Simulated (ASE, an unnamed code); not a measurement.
# A ladder of settings on Cu(111)/C(111) interface (72 atoms), part 2 of 4

One fixed geometry of Cu(111)/C(111) interface (72 atoms) is solved on a ladder of settings. A setting counts as converged where the r.m.s. difference of forces stays under 1 % of the r.m.s. force.

unnamed code; Kohn-Sham DFT, PBE, PAW (set soft_2), plane waves.

The cell: 18 Cu and 54 C. The host structure and its lattice constant were typed by rule, without a check against the phase diagram.

So far. Step 3 (Accuracy high): Forces differ from the reference by 0.013 meV/Å r.m.s., 0.0012 % of their size, well within a tolerance of 1 %. Step 4 (Functional LDA): Forces differ from the reference by 43 meV/Å r.m.s., 3.9 % of their size; the pressure by -14 GPa.

### 5. Cutoff 250 eV

A lower cutoff means fewer plane waves; the question is what that does to the forces. It goes from 420 to 250 eV.

This step: Kohn-Sham DFT, PBE, PAW (set soft_2), plane waves (unnamed code).

Input file input.yaml:

```yaml
crystal:
  lattice:
    - [6.7181, 0.0, 0.0]
    - [-1.43961, 7.48043, 0.0]
    - [0.0, 0.0, 10.55683]
  atoms:
    [... the 72 atom lines of step 2 ...]
kpoints:
  mp_grid: { grid: [2, 2, 1] }
hamiltonian:
  xc: pbe
scf:
  occupations: { method: gaussian, width: 0.025 }
output:
  forces: true
  stress: true
  populations: true
  dos:
    method: { smearing: { sigma: 0.08 } }
    de: 0.1
    projected:
      site_lists:
        C: [18, 19, 20, 21, 22, 23, 24, 25, 26, 27, 28, 29, 30, 31, 32, 33, 34, 35, 36, 37, 38, 39, 40, 41, 42, 43, 44, 45, 46, 47, 48, 49, 50, 51, 52, 53, 54, 55, 56, 57, 58, 59, 60, 61, 62, 63, 64, 65, 66, 67, 68, 69, 70, 71]
        Cu: [0, 1, 2, 3, 4, 5, 6, 7, 8, 9, 10, 11, 12, 13, 14, 15, 16, 17]
  eigenvalues: true
basis:
  ecutwfc: "250 eV"
```

Command:

```console
$ dft run input.yaml --threads 8 --pin off --max-ram 15872MiB --backend cpu --events-out ev --progress --plain --runs-dir out
```

Numbers of over 12 decimals in the logs are rounded to 6 here.

Output:

```text
Warning: basis.ecutwfc = 250 eV is below the records' recommended 420 eV, and the density's cutoff is lower with it unless basis.ecutrho_ratio is high enough to keep the records' density cutoff: compare with a run at a higher cutoff
[...]
Crystal: 72 atoms, lattice volume = 530.526 Å³
Basis set: ecut = 250 eV, 4745 PW (Γ), exchange–correlation on 72×80×120 points (8 copies of the dense FFT grid, shifted against one another)
Bands: 351, of which v1, the nominal top of the filled ones, is band 279 counted from 1 (278 counted from 0)
Symmetry: 1 space group operations
[...]
k-points: 4
[...]
SCF iter   1: F=—  HF=-132707.467150 eV  |F-HF|=—  |Δ(HF+E_count)|=         —  Δρ=4.38e-2  dr2=8.40e0  ethr=1.77e-3  ⟨swp⟩=6.0  Hψ=5357  notcnv=0  defer=97
[...]
SCF iter  11: F=-132702.346843 eV  HF=-132702.346843 eV  |F-HF|=7.65e-9  |Δ(HF+E_count)|=   2.21e-8  Δρ=1.48e-6  dr2=8.62e-9  ethr=1.79e-11  ⟨swp⟩=3.0  Hψ=3579  notcnv=0
SCF 1 converged in 11 iterations: F = -132702.346843 eV  dr2 = 8.62e-9
[...]
SCF converged after 11 iterations
Free energy (F): -132702.346843 eV
[...]
Internal energy: -132702.346723 eV  (E = F + TS)
E sigma→0 (E₀):  -132702.346783 eV
Entropy (-TS):   -0.000120 eV (-0.002 meV/atom)
Fermi energy:    14.494556 eV
[...]
--- Forces (eV/Å), atoms counted from 1 ---
  atom   1  Cu    -0.14616027    -0.09728367     1.30829043
  atom   2  Cu     0.04713594    -0.10949839     1.07172516
  atom   3  Cu     0.17967342     0.05643220     1.09646927
  atom   4  Cu    -0.01038686     0.05542623     0.82804033
  atom   5  Cu    -0.13608166     0.05222240     1.30838550
  atom   6  Cu     0.00559549     0.04307420     0.80846945
  atom   7  Cu    -0.06796263     0.07181322     1.39999784
  atom   8  Cu    -0.10854131     0.04069156     1.08195334
  atom   9  Cu    -0.00171289    -0.04605257     0.98163884
  atom  10  Cu     0.18931091     0.10313396     0.85749911
  atom  11  Cu    -0.19820361    -0.09345490     1.20092299
  atom  12  Cu     0.08737593    -0.09494320     0.80667370
  atom  13  Cu    -0.09481214     0.01417539     1.29768637
  atom  14  Cu    -0.13401566     0.13469190     0.83908820
[...]
atom  71  C      0.01661389    -0.32637291    -2.30407508
  atom  72  C      0.17630967     1.61971515     2.86104099
  max |Σ_I F_I| component: 4.88e-5 eV/Å
--- Stress (GPa, compression-positive) ---
        6.424880      -0.126169       0.390649
       -0.126171       7.080459      -0.776274
        0.390650      -0.776272      13.672132
  P = ⅓ Tr σ = 9.0592 GPa (90.592 kbar)
--- Band table (eV) ---
[...]
--- Löwdin populations: 72 sites ---
  site symbol       q [e]
     0     Cu     18.5512
     1     Cu     18.7393
     2     Cu     18.5556
[...]
71      C      3.9782
  spilling = 0.005052 (of n_electrons = 558.000000)
```

Run time: 5.2 s. Hardware: 8 threads of Intel Xeon Platinum 8488C (Sapphire Rapids), shared host; peak memory 2 GiB; 36 s of CPU time.

The program notes that the cutoff lies under the one recommended for these potentials.

Forces differ from the reference by 182 meV/Å r.m.s., 16 % of their size, far over a tolerance of 1 %; the energy by +926 meV/atom and the pressure by +7.5 GPa. The setting is coarser than the default on purpose.

### 6. Γ point alone

Dropping to Γ tests how far the cell itself samples the zone.

input.yaml: that of step 5 with these lines changed.

```diff
@@ -8,3 +8,3 @@
 kpoints:
-  mp_grid: { grid: [2, 2, 1] }
+  mp_grid: { grid: [1, 1, 1] }
 hamiltonian:
@@ -16,5 +16,5 @@
   stress: true
-  populations: true
+  populations: intrinsic
   dos:
-    method: { smearing: { sigma: 0.08 } }
+    method: { smearing: { sigma: 0.15 } }
     de: 0.1
@@ -25,3 +25 @@
   eigenvalues: true
-basis:
-  ecutwfc: "250 eV"
```

Output:

```text
[...]
Crystal: 72 atoms, lattice volume = 530.526 Å³
Basis set: ecut = 420 eV, 10357 PW (Γ), exchange–correlation on 90×108×144 points (8 copies of the dense FFT grid, shifted against one another)
Bands: 351, of which v1, the nominal top of the filled ones, is band 279 counted from 1 (278 counted from 0)
Symmetry: 1 space group operations
[...]
k-points: 1
[...]
SCF iter   1: F=—  HF=-132768.108627 eV  |F-HF|=—  |Δ(HF+E_count)|=         —  Δρ=2.25e-2  dr2=6.44e0  ethr=1.77e-3  ⟨swp⟩=6.0  Hψ=1267  notcnv=0  defer=41
[...]
SCF iter  13: F=-132767.645961 eV  HF=-132767.645961 eV  |F-HF|=4.80e-8  |Δ(HF+E_count)|=   2.41e-8  Δρ=2.69e-6  dr2=4.47e-8  ethr=1.79e-11  ⟨swp⟩=12.0  Hψ=1936  notcnv=0
SCF 1 converged in 13 iterations: F = -132767.645961 eV  dr2 = 4.47e-8
[...]
SCF converged after 13 iterations
Free energy (F): -132767.645961 eV
[...]
Internal energy: -132767.629460 eV  (E = F + TS)
E sigma→0 (E₀):  -132767.637710 eV
Entropy (-TS):   -0.016501 eV (-0.229 meV/atom)
Fermi energy:    14.462437 eV
[...]
--- Forces (eV/Å), atoms counted from 1 ---
  atom   1  Cu    -0.29069339    -0.22311836     1.42543319
  atom   2  Cu     0.11545333    -0.20912628     1.21288590
  atom   3  Cu     0.33187604    -0.01128786     1.09506593
  atom   4  Cu     0.04411906     0.10867670     0.58688392
  atom   5  Cu    -0.20788868    -0.00828332     1.51332657
  atom   6  Cu     0.09381440     0.07322401     0.69896230
  atom   7  Cu    -0.12796074     0.04366348     1.51413318
  atom   8  Cu    -0.18068213     0.07159017     1.09947954
  atom   9  Cu     0.02372245    -0.12082203     1.00438642
  atom  10  Cu     0.44306359     0.16498605     0.65439335
  atom  11  Cu    -0.32520501    -0.25238260     1.33062120
  atom  12  Cu     0.28388618    -0.14617956     0.66563974
  atom  13  Cu    -0.17084831    -0.00759314     1.35805835
  atom  14  Cu    -0.11266667     0.21510136     0.79988706
[...]
atom  71  C      0.00772219    -0.18261742    -2.51458470
  atom  72  C      0.15788843     1.40304771     2.41602951
  max |Σ_I F_I| component: 6.14e-4 eV/Å
--- Stress (GPa, compression-positive) ---
       -2.064755      -3.284760       0.519604
       -3.284763       2.059816      -0.753578
        0.519605      -0.753576       4.480936
  P = ⅓ Tr σ = 1.4920 GPa (14.920 kbar)
--- Band table (eV) ---
[...]
--- intrinsic populations: 72 sites ---
  site symbol       q [e]
     0     Cu     18.6284
     1     Cu     18.8264
     2     Cu     18.6333
[...]
71      C      3.9926
  spilling = 0.000000 (of n_electrons = 558.000000)
```

The job ended after 2.9 s (8 threads; peak memory 0.99 GiB; 16 s of CPU time).

Forces differ from the reference by 103 meV/Å r.m.s., 9.4 % of their size, far over a tolerance of 1 %; the energy by +19 meV/atom and the pressure by -0.036 GPa. The setting is coarser than the default on purpose.

### 7. Cutoff 200 eV

A lower cutoff means fewer plane waves; the question is what that does to the forces. It goes from 420 to 200 eV.

input.yaml: that of step 6 with these lines changed.

```diff
@@ -8,3 +8,3 @@
 kpoints:
-  mp_grid: { grid: [1, 1, 1] }
+  mp_grid: { grid: [2, 2, 1] }
 hamiltonian:
@@ -18,3 +18,3 @@
   dos:
-    method: { smearing: { sigma: 0.15 } }
+    method: { smearing: { sigma: 0.08 } }
     de: 0.1
@@ -25 +25,3 @@
   eigenvalues: true
+basis:
+  ecutwfc: "200 eV"
```

Output:

```text
[...]
Crystal: 72 atoms, lattice volume = 530.526 Å³
Basis set: ecut = 200 eV, 3401 PW (Γ), exchange–correlation on 64×72×100 points (8 copies of the dense FFT grid, shifted against one another)
Bands: 351, of which v1, the nominal top of the filled ones, is band 279 counted from 1 (278 counted from 0)
Symmetry: 1 space group operations
[...]
k-points: 4
[...]
SCF iter   1: F=—  HF=-132465.227730 eV  |F-HF|=—  |Δ(HF+E_count)|=         —  Δρ=1.57e-1  dr2=5.46e1  ethr=1.77e-3  ⟨swp⟩=6.0  Hψ=5360  notcnv=0  defer=93
[...]
SCF iter  11: F=-132416.172627 eV  HF=-132416.172627 eV  |F-HF|=9.66e-9  |Δ(HF+E_count)|=   2.92e-8  Δρ=1.55e-6  dr2=1.47e-8  ethr=1.79e-11  ⟨swp⟩=11.5  Hψ=6348  notcnv=0
SCF 1 converged in 11 iterations: F = -132416.172627 eV  dr2 = 1.47e-8
[...]
SCF converged after 11 iterations
Free energy (F): -132416.172627 eV
[...]
Internal energy: -132416.172343 eV  (E = F + TS)
E sigma→0 (E₀):  -132416.172485 eV
Entropy (-TS):   -0.000284 eV (-0.004 meV/atom)
Fermi energy:    14.504386 eV
[...]
--- Forces (eV/Å), atoms counted from 1 ---
  atom   1  Cu    -0.27237277    -0.19575771     1.19711087
  atom   2  Cu     0.04858895    -0.25431592     0.24512174
  atom   3  Cu     0.54694790     0.10884127     0.95350016
  atom   4  Cu    -0.02903979     0.08204129    -0.20426547
  atom   5  Cu    -0.20892975    -0.02555006     1.29679819
  atom   6  Cu     0.02787551     0.02007158    -0.30367590
  atom   7  Cu    -0.01933103     0.12305898     1.28996025
  atom   8  Cu    -0.29697800     0.05498474     0.26755241
  atom   9  Cu     0.10302502    -0.08180692     0.88741231
  atom  10  Cu     0.42086916     0.19858794    -0.22490448
  atom  11  Cu    -0.27161362    -0.21920485     1.17440180
  atom  12  Cu     0.25323498    -0.23030895    -0.43860878
  atom  13  Cu    -0.11160363     0.13461763     1.20745814
  atom  14  Cu    -0.22140817     0.25556643    -0.20638492
[...]
atom  71  C     -0.02061661    -0.26912768    -0.77048012
  atom  72  C      0.08723748     1.39827904     3.38048329
  max |Σ_I F_I| component: 3.69e-4 eV/Å
--- Stress (GPa, compression-positive) ---
       15.251362       1.053936      -0.145757
        1.053935      17.006911      -0.844579
       -0.145756      -0.844578      13.921975
  P = ⅓ Tr σ = 15.3934 GPa (153.934 kbar)
--- Band table (eV) ---
[...]
--- intrinsic populations: 72 sites ---
  site symbol       q [e]
     0     Cu     18.6441
     1     Cu     18.8406
     2     Cu     18.6486
[...]
71      C      3.9891
  spilling = 0.000000 (of n_electrons = 558.000000)
```

Elapsed: 4.8 s, on 8 threads; peak memory 1.6 GiB.

Forces differ from the reference by 539 meV/Å r.m.s., 49 % of their size, far over a tolerance of 1 %; the energy by +4901 meV/atom and the pressure by +14 GPa. The setting is coarser than the default on purpose.

### 8. Dispersion D3(BJ)+ATM

Semilocal functionals miss long-range dispersion, so a term for it is added. Such a term doesn't depend on the density, so the levels stay.

This step: Kohn-Sham DFT, PBE+D3(BJ) with three-body term, PAW (set soft_2), plane waves (unnamed code).

input.yaml: that of step 7 with these lines changed.

```diff
@@ -11,2 +11,3 @@
   xc: pbe
+  dispersion: d3bjatm
 scf:
@@ -18,3 +19,3 @@
   dos:
-    method: { smearing: { sigma: 0.08 } }
+    method: { smearing: { sigma: 0.1 } }
     de: 0.1
@@ -25,3 +26 @@
   eigenvalues: true
-basis:
-  ecutwfc: "200 eV"
```

Output:

```text
[...]
Crystal: 72 atoms, lattice volume = 530.526 Å³
Basis set: ecut = 420 eV, 10357 PW (Γ), exchange–correlation on 90×108×144 points (8 copies of the dense FFT grid, shifted against one another)
Bands: 351, of which v1, the nominal top of the filled ones, is band 279 counted from 1 (278 counted from 0)
Symmetry: 1 space group operations
[...]
k-points: 4
[...]
SCF iter   1: F=—  HF=-132787.598622 eV  |F-HF|=—  |Δ(HF+E_count)|=         —  Δρ=1.61e-2  dr2=5.67e0  ethr=1.77e-3  ⟨swp⟩=6.0  Hψ=5371  notcnv=0  defer=99
[...]
SCF iter  14: F=—  HF=-132787.003085 eV  |F-HF|=—  |Δ(HF+E_count)|=   9.44e-8  Δρ=5.54e-6  dr2=3.67e-7  ethr=2.94e-10  ⟨swp⟩=2.0  Hψ=1623  notcnv=0  defer=253
SCF iter  15: F=-132787.003085 eV  HF=-132787.003085 eV  |F-HF|=4.45e-8  |Δ(HF+E_count)|=   5.71e-8  Δρ=2.59e-6  dr2=3.75e-8  ethr=1.79e-11  ⟨swp⟩=12.2  Hψ=7552  notcnv=0
SCF 1 converged in 15 iterations: F = -132787.003085 eV  dr2 = 3.75e-8
[...]
SCF converged after 15 iterations
Free energy (F): -132787.003085 eV
[...]
Internal energy: -132786.996077 eV  (E = F + TS)
E sigma→0 (E₀):  -132786.999581 eV
Entropy (-TS):   -0.007008 eV (-0.097 meV/atom)
Fermi energy:    14.571326 eV
[...]
Σ components = -132787.003085   (vs F -132787.003085, Δ=0.00e0)
--- Forces (eV/Å), atoms counted from 1 ---
  atom   1  Cu    -0.22672167    -0.13469063     1.38859306
  atom   2  Cu     0.05663983    -0.22510341     1.01975688
  atom   3  Cu     0.39136739     0.05237672     1.10248839
  atom   4  Cu    -0.01010602     0.09108268     0.56357087
[...]
atom  72  C      0.18480099     1.42007148     2.37064554
  max |Σ_I F_I| component: 7.39e-4 eV/Å
--- Stress (GPa, compression-positive) ---
       -6.348437       0.081981       0.317439
        0.081978      -5.539565      -0.726146
        0.317440      -0.726144       1.667359
  P = ⅓ Tr σ = -3.4069 GPa (-34.069 kbar)
--- Band table (eV) ---
[...]
--- intrinsic populations: 72 sites ---
  site symbol       q [e]
     0     Cu     18.6020
     1     Cu     18.7922
     2     Cu     18.6069
[...]
71      C      3.9938
  spilling = -0.000000 (of n_electrons = 558.000000)
```

Elapsed: 12 s, on 8 threads; peak memory 3.6 GiB; 84 s of CPU time.

Forces differ from the reference by 6.6 meV/Å r.m.s., 0.60 % of their size; the pressure by -4.9 GPa.

### 9. Support functions high

The cell is solved in localised support functions. The level high gives here a grid of 48×48×60 points and a radius of 3.72 Å.

This step: Kohn-Sham DFT, PBE, PAW (set soft_2), localised support functions (high) (unnamed code).

input.yaml, the sections that differ from step 8:

```yaml
hamiltonian:
  xc: pbe
scf:
  occupations: { method: gaussian, width: 0.025 }
  eigensolver: { kind: { support_functions: { accuracy: high } } }
  max_iter: 150
output:
  forces: true
  stress: true
# crystal, kpoints: as in step 8
```

Output:

```text
Warning: scf.eigensolver.kind.support_functions: disabling space-group detection — the functions' gradient is summed over unrotated k-points, so no spatial operation reduces the k-mesh or symmetrises the density; time reversal is kept, so that k and −k are solved as one point where they differ and the mesh holds both, and exact exchange and, on two spinor components, a DFT+U term hold to it where the run has them: [...]
settings of this run that can trade accuracy for cost: scf.eigensolver.kind.support_functions [...]
[...]
Crystal: 72 atoms, lattice volume = 530.526 Å³
Basis set: ecut = 420 eV, 10357 PW (Γ), exchange–correlation on 120×120×150 points (8 copies of the dense FFT grid, shifted against one another)
Bands: 335, of which v1, the nominal top of the filled ones, is band 279 counted from 1 (278 counted from 0)
Symmetry: 1 space group operations
k-points: 4
[...]
Eigensolver: Support functions (high, 48×48×60 points, laid for a spacing of at most 0.176269 Å, radius 3.716851 Å, up to 3.797679 Å in less dense regions, 1 species' potentials softened for the grid, 2 wholly corrected for its errors in the mean over positions, 2 with the egg-box correction, energy correction by stochastic trace)
[...]
SCF iter   1: F=—  HF=-132769.575467 eV  |F-HF|=—  |Δ(HF+E_count)|=         —  Δρ=1.34e-1  dr2=8.16e1  ethr=1.00e-1
[...]
SCF iter  19: F=—  HF=-132769.315568 eV  |F-HF|=—  |Δ(HF+E_count)|=   1.37e-4  Δρ=1.15e-6  dr2=9.88e-9  ethr=7.37e-12  κ⁻¹=8.4e-5(r=7)
SCF iter  20: F=-132769.315686 eV  HF=-132769.315686 eV  |F-HF|=5.15e-9  |Δ(HF+E_count)|=   1.18e-4  Δρ=1.29e-6  dr2=6.92e-9  ethr=1.77e-12
SCF 1 converged in 20 iterations: F = -132769.319404 eV  dr2 = 6.92e-9
[...]
SCF converged after 20 iterations
Stability not checked: this state was not tested for a lower state beside it, because the mixer in use, unlike msr1, does not test its closes by its own steps (another_mixer; see scf.mixing.algorithm and scf.lower_state_search)
Free energy (F): -132769.319404 eV
[...]
Internal energy: -132769.312396 eV  (E = F + TS)
E sigma→0 (E₀):  -132769.315900 eV
Entropy (-TS):   -0.007008 eV (-0.097 meV/atom)
Fermi energy:    14.569076 eV
[...]
Σ components = -132769.319404   (vs F -132769.319404, Δ=0.00e0)
--- Forces (eV/Å), atoms counted from 1 ---
  atom   1  Cu    -0.22683091    -0.13468959     1.40825704
  atom   2  Cu     0.05579996    -0.22403423     1.03601959
  atom   3  Cu     0.39173742     0.05169042     1.12263812
  atom   4  Cu    -0.00963797     0.09151210     0.57905905
[...]
atom  72  C      0.18458742     1.42102039     2.36641230
  max |Σ_I F_I| component: 3.46e-3 eV/Å
--- Stress (GPa, compression-positive) ---
       -1.402901       0.079106       0.321873
        0.079103      -0.595497      -0.724687
        0.321873      -0.724684       6.432723
  P = ⅓ Tr σ = 1.4781 GPa (14.781 kbar)
--- Band table (eV) ---
[...]
guard bands above this table: 48 of the run's 335 bands (output.publish_guard_bands: true publishes all)
[...]
```

It took 2.1 min on 8 threads; peak memory 3.5 GiB; 16 min of CPU time.

The program notes that the band table was not solved further than the SCF left it and it switched symmetry off.

Keys that differ from the reference: support_functions.accuracy = "high" and scf.max_iter = 150.

Forces differ from the reference by 0.93 meV/Å r.m.s., 0.084 % of their size, well within a tolerance of 1 %; the energy by -3.9 meV/atom and the pressure by -0.049 GPa. It took 2.1 min and 20 cycles; the reference's time can't be set against it, since the two runs asked for unlike analyses.

(Continued in part 3 of 4.)

[Logs are printed without paths, hosts, clocks, repeated set-up lines and the standing remarks that a program may print on its own settings, such as how far it seeks lower states.]

[Hosts, paths, dates, database ids (printed as entryN), source tags and the programs' standing remarks are cut or masked in the printed files.]
